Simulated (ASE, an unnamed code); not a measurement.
# A ladder of settings on fluorite-type CaF2, an end member of the CaF2–CdF2 series (96 atoms), part 2 of 2

One fixed geometry of fluorite-type CaF2, an end member of the CaF2–CdF2 series (96 atoms) is solved on a ladder of settings. A setting counts as converged where the r.m.s. difference of forces stays under 1 % of the r.m.s. force.

unnamed code; Kohn-Sham DFT, PBE, PAW (set soft_2), plane waves.

The cell: 32 Ca and 64 F. The Brillouin zone is sampled at Γ only, in a cell whose shortest periodic width is 11 Å.

So far. Step 6 (Cutoff 500 eV): Forces differ from the reference by 0.35 meV/Å r.m.s., 0.046 % of their size, well within a tolerance of 1 %; the energy by -2.8 meV/atom. Step 7 (Another try, on a changed input): The fault in the input: an enormous U (hamiltonian.hubbard = {"sites": [{"species": "Ca", "l": "p", "u_eff": 20.0}]}). The fix is to take out hamiltonian.hubbard.

### Step 9. What the reference run shows (continued)

Electrostatic potential energy in the ac plane at fractional y = 0.115, with atoms of F within 0.2 Å of it. With pseudopotentials it is smooth inside the atoms' cores, unlike the true potential.

Ten even steps from '_' (-36 eV) to '@' (10 eV), each cell a mean:
```
@@@@@@@@@@@@@@@@@@@@@@@@@@@@%%%%%%@@@@@@@@@@@@@@@@@@@@@@@@@@@@
@@@@%%--::++@@@@@@@@##====##@@@@@@@@%%**##@@@@@@@@@@##**%%@@@@
@@@@++____::%%@@@@@@==____--@@@@@@%%::__..##@@@@@@##..__::%%@@
@@@@%%--::++@@@@@@@@**::..**@@@@@@%%::__..**@@@@@@%%::..--%%@@
@@@@@@@@@@@@@@%%%%@@@@%%%%@@@@@@@@@@%%**##@@@@@@@@@@%%%%@@@@@@
@@@@@@@@@@@@%%%%%%%%@@@@@@@@@@@@@@@@@@@@@@@@@@%%@@@@@@@@@@@@@@
@@@@@@@@@@@@%%%%%%%%@@@@@@@@@@@@@@@@@@@@@@@@@@@@@@@@@@@@@@@@@@
@@@@@@**==##@@@@@@@@##++++%%@@@@@@%%==::++@@@@@@@@@@##++##@@@@
@@@@**..__::%%@@@@%%::____++@@@@@@**____..%%@@@@@@##..__..##@@
@@@@%%::..==@@@@@@@@==....##@@@@@@%%==::++@@@@@@@@%%::..--%%@@
%%@@@@@@%%@@@@@@@@@@@@%%%%@@@@@@@@@@@@@@@@@@@@@@@@@@@@%%@@@@@@
%%%%@@@@@@@@@@@@@@@@@@@@@@@@@@%%%%@@@@@@@@@@@@@@@@@@@@@@@@@@%%
%%%%@@@@@@@@@@@@@@@@@@@@@@@@@@@@@@@@@@@@@@@@@@@@@@@@@@@@@@@@%%
@@@@##====%%@@@@@@@@@@%%##@@@@@@@@@@##**%%@@@@@@@@%%==++%%@@@@
@@%%::____++@@@@@@@@##::__--@@@@@@**____--@@@@@@@@--____==@@@@
@@@@++..::##@@@@@@@@##..__::%%@@@@##..__--@@@@@@@@++....**@@@@
@@@@@@%%@@@@@@@@@@@@@@##**%%@@@@@@@@%%##%%@@@@@@@@@@%%%%@@@@@@
@@@@@@@@@@@@@@%%%%@@@@@@@@@@@@@@@@@@@@@@@@@@@@%%@@@@@@@@@@@@@@
@@@@@@@@@@@@@@%%%%@@@@%%@@@@@@@@@@@@@@@@@@@@@@%%@@@@@@@@@@@@@@
@@@@%%****%%@@@@@@%%--..::%%@@@@@@@@**==**@@@@@@@@@@++--**@@@@
@@@@==____==@@@@@@%%..__..##@@@@@@##..__..##@@@@@@##..__..##@@
@@@@++....++@@@@@@@@##==**@@@@@@@@%%--..--%%@@@@@@%%--..==%%@@
@@@@@@%%%%@@@@@@@@@@@@@@@@@@@@%%@@@@@@%%@@@@@@@@@@@@@@%%@@@@@@
@@@@@@@@@@@@@@@@@@@@@@@@@@@@%%%%%%@@@@@@@@@@@@%%@@@@@@@@@@@@@@
```
Columns run along a (10.9 Å; values clipped at the 3rd and 97th percentile), rows up along c (10.9 Å). Atoms in or near the plane, at fractional coordinates: F at (0.12, 0.12), F at (0.36, 0.15), F at (0.39, 0.36), F at (0.11, 0.38), F at (0.13, 0.63), F at (0.37, 0.62), F at (0.38, 0.88), F at (0.13, 0.89), F at (0.62, 0.13), F at (0.88, 0.13), F at (0.86, 0.38), F at (0.61, 0.37), F at (0.62, 0.64), F at (0.88, 0.62) and more.

Mean Löwdin charges: Ca +1.74, F -0.77 e (they miss 0.88 % of the electrons, so they add up to more than the cell's charge).

### Step 10. Distances and neighbours

These statistics describe the geometry on which the runs were made.

Density 3.18 g/cm³, 13.59 Å³ an atom.

g(r), total and by pair (bins of 0.1 Å):

```csv
r (Å),total,F-F,F-Ca,Ca-Ca
1.85,0.00,0.00,0.00,0.00
1.95,0.06,0.00,0.14,0.00
2.05,0.16,0.00,0.35,0.00
2.15,0.83,0.00,1.86,0.00
2.25,2.43,0.00,5.46,0.00
2.35,3.05,0.18,6.69,0.00
2.45,2.90,0.67,5.86,0.00
2.55,1.56,1.63,1.88,0.00
2.65,1.85,3.29,0.88,0.00
2.75,1.73,3.75,0.13,0.00
2.85,0.97,2.19,0.00,0.00
2.95,0.44,1.00,0.00,0.00
3.05,0.17,0.39,0.00,0.00
3.15,0.00,0.00,0.00,0.00
3.25,0.00,0.00,0.00,0.00
3.35,0.00,0.00,0.00,0.00
3.45,0.02,0.04,0.00,0.00
3.55,0.18,0.40,0.00,0.00
3.65,0.77,1.25,0.00,1.97
3.75,2.08,2.99,0.00,6.75
3.85,2.34,3.25,0.00,8.04
3.95,2.02,2.96,0.00,6.39
4.05,1.10,1.79,0.00,2.73
4.15,0.21,0.39,0.03,0.23
4.25,0.21,0.00,0.47,0.00
4.35,1.00,0.03,2.22,0.00
4.45,2.40,0.13,5.26,0.00
4.55,2.85,0.76,5.66,0.00
4.65,2.43,1.52,3.95,0.00
4.75,1.23,1.73,1.04,0.00
4.85,0.67,1.19,0.33,0.00
4.95,0.15,0.31,0.02,0.00
5.05,0.05,0.12,0.00,0.00
5.15,0.07,0.12,0.00,0.15
5.25,0.21,0.40,0.00,0.29
5.35,0.40,0.51,0.00,1.55
5.45,0.71,1.07,0.02,2.05
5.55,0.54,0.71,0.02,1.98
5.65,0.27,0.30,0.22,0.32
5.75,0.59,0.26,1.03,0.18
5.85,1.29,0.61,2.29,0.00
5.95,2.32,1.63,3.59,0.00
6.05,2.31,2.66,2.54,0.00
6.15,1.81,2.96,1.10,0.00
```

Bonds by pair of elements; cutoffs follow the first minimum of g(r), held within bounds set by covalent radii, and pairs that aren't listed don't count as bonded:

```csv
pair A-B,cutoff (Å),bonds,mean length (Å),spread (Å),shortest (Å),B about A,A about B
F-Ca,3.08,256,2.37,0.13,1.94,4,8
```

How many atoms have how many bonded neighbours:

```csv
element,mean,4,8
Ca,8,0,32
F,4,64,0
```

For some of the pairs, g(r) has its first main peak near 2.73 Å (F-F), 2.36 Å (F-Ca) and 3.87 Å (Ca-Ca). By these cutoffs all Ca atoms have 8 and all F atoms have 4 bonded neighbours.

A closer look about F77, picked at random: 16 atoms, nearest first, numbered in the order of the input, with positions taken from that point.

```csv
atom,x,y,z,distance (Å),bonds,Löwdin charge (e),Fx,Fy,Fz (eV/Å)
F77,0.00,0.00,0.00,0.00,4,-0.76,-1.38,0.03,-0.88
Ca94,1.23,-1.45,1.16,2.23,8,1.75,-0.44,-0.13,0.91
Ca55,1.12,1.25,-1.56,2.29,8,1.74,0.61,-0.51,0.95
Ca61,-1.59,1.25,1.30,2.40,8,1.74,0.20,-0.30,-0.74
F75,2.45,-0.24,-0.08,2.47,4,-0.77,1.33,1.39,-0.96
F93,-0.17,0.02,2.49,2.50,4,-0.76,-0.15,-0.86,1.19
Ca76,-1.53,-1.46,-1.55,2.63,8,1.74,-0.22,-0.64,1.28
F60,-0.32,2.62,-0.18,2.64,4,-0.77,1.08,-0.05,0.69
F81,-0.18,-0.20,-2.73,2.74,4,-0.77,-0.23,0.17,-0.61
F84,-0.05,-2.83,-0.08,2.83,4,-0.77,-1.06,-0.14,-0.25
F27,-3.01,-0.09,-0.05,3.01,4,-0.77,0.76,0.37,-0.58
F56,2.39,2.61,-0.08,3.54,4,-0.77,0.36,0.40,-0.23
F95,2.50,-0.09,2.60,3.61,4,-0.77,0.49,-0.04,0.65
F62,-0.28,2.40,2.76,3.67,4,-0.76,0.19,1.16,-0.78
F86,-0.10,-2.72,2.51,3.70,4,-0.77,-0.29,-0.80,1.06
F80,2.52,-2.72,-0.05,3.71,4,-0.76,0.74,-0.96,-0.54
```

The column of bonds counts only the pairs F-Ca within 3.08 Å; other neighbours, such as metal atoms beside each other in a compound, aren't counted, and periodic images can show an atom twice.

### Step 11. Outcome

```
free energy per atom                             : -1146.5219 eV/atom
density                                          : 3.181 g/cm³
pressure                                         : 4.79 GPa
r.m.s. force component                           : 0.7614 eV/Å
gap (highest filled to lowest empty level) : 6.343 eV
wall time of the 6 DFT runs                      : 3.7 min
```

In words: Tightening the reference moves its forces by 0.046 % with a cutoff of 500 eV and 0.0013 % with the preset high at the same cutoff, within the tolerance. No finished run tests a denser k-mesh on its own, so convergence there is open. Of the other numerical variants, support functions medium (0.074 %) stays within 1 % of the reference. The change to functional revPBE moves the forces by 19 meV/Å r.m.s. (2.5 %). At 96 atoms the run with support functions medium takes roughly 7.7 times the time of plane waves (whose run also made extra analyses, so the like-for-like ratio is larger), in 13 SCF cycles against 8. In energy the support functions at preset levels lie below plane waves at 420 eV. Their grid holds more waves than that cutoff, so part of the difference is likely the reference's own basis error.

The highest filled and lowest empty levels differ by 6.34 eV at Γ alone; the mesh holds the band edges only if they fold onto it, so the gap at this level can be narrower or closed, while semilocal functionals tend to narrow gaps against experiment. Counting bonds as in the table, all Ca atoms have 8 and all F atoms have 4 bonded neighbours.

Caveats: The geometry was built by rule, was displaced at random and isn't relaxed at this level: its force components are 0.76 eV/Å r.m.s. The pressure of 4.8 GPa belongs to a cell and atoms that aren't relaxed at this level.

Measured cost of this study's runs, whether or not they are used above (CaF2, 96 atoms), on shared hosts:

| program | run | level | k-mesh | cutoff | hardware | runs | wall time |
| --- | --- | --- | --- | --- | --- | --- | --- |
| ASE | building the cell | – | – | – | 1 thread of Intel Xeon at 2.80GHz (Skylake/Cascade Lake) | 1 | 1.7 s |
| unnamed code | SCF and DOS | PBE | 1×1×1 | 420 eV | 8 threads of Arm Neoverse V1 | 2 | 17 to 20 s each |
| unnamed code | SCF and DOS | revPBE | 1×1×1 | 420 eV | 8 threads of Arm Neoverse V1 | 1 | 17 s |
| unnamed code | SCF and DOS | PBE, medium-accuracy support functions | 1×1×1 | 631 eV | 8 threads of Arm Neoverse V1 | 1 | 2.2 min |
| unnamed code | SCF and DOS | PBE | 1×1×1 | 500 eV | 8 threads of Arm Neoverse V1 | 1 | 19 s |
| unnamed code | SCF (altered settings) | PBE+U | 1×1×1 | 420 eV | 8 threads of Arm Neoverse V1 | 1 | 17 s |

[Logs are printed without paths, hosts, clocks, repeated set-up lines and the standing remarks that a program may print on its own settings, such as how far it seeks lower states.]

[Hosts, paths, dates, database ids (printed as entryN), source tags and the programs' standing remarks are cut or masked in the printed files.]
